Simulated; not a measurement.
Entries from a set of simulations; values are calculated unless marked as measured.

```
Simulated STM of Nb(111)
1.0
     4.66690    0.00000    0.00000
    -2.33345    4.04166    0.00000
     0.00000    0.00000   25.57365
Nb
10
Direct
  0.00000 0.00000 0.33237
  0.66667 0.33333 0.36962
  0.33333 0.66667 0.40687
  0.00000 0.00000 0.43912
  0.66667 0.33333 0.47824
  0.33333 0.66667 0.51578
  0.00000 0.00000 0.55085
  0.66667 0.33333 0.59244
  0.33333 0.66667 0.62326
  0.00000 0.00000 0.65173
# method: plane-wave DFT, r2SCAN, built-in PAW; Tersoff-Hamann images (and 1 further level or step)
# program: unnamed code
# settings of one run: cutoff 500 eV, 18×18×1 k-mesh, Fermi-Dirac occupations, smearing width 0.05 eV, surface Nb(111), biases (-0.05, -0.4, -1.2, 0.05, 0.4, 1.2) V, heights (3.5) Å
# cost: 4 runs, 8.1 min in all on 4 threads of Arm Neoverse V1, shared host (the runs of this entry)
# notes: The program’s warnings: published levels not confirmed and xc potential rough in thin density. Windows of 0.1 eV or less hold few states of the mesh, so their images are sensitive to sampling. The in-plane cell was held at the value typed in, not relaxed. Spin-orbit coupling is left out.
# work function: 3.81 eV
# filled states, sample bias -0.05 V, setpoint the mean density at 3.5 Å: corrugation 0.085 Å, highest over Nb
# filled states, sample bias -0.4 V, setpoint the mean density at 3.5 Å: corrugation 0.31 Å, highest over Nb
# filled states, sample bias -1.2 V, setpoint the mean density at 3.5 Å: corrugation 0.28 Å, highest over Nb
# empty states, sample bias +0.05 V, setpoint the mean density at 3.5 Å: corrugation 0.51 Å, highest over Nb
# empty states, sample bias +0.4 V, setpoint the mean density at 3.5 Å: corrugation 0.17 Å, highest over Nb
# empty states, sample bias +1.2 V, setpoint the mean density at 3.5 Å: corrugation 0.26 Å, highest over Nb
```

[Logs are printed without paths, hosts, clocks, repeated set-up lines and the standing remarks that a program may print on its own settings, such as how far it seeks lower states.]

[Hosts, paths, dates, database ids (printed as entryN), source tags and the programs' standing remarks are cut or masked in the printed files.]
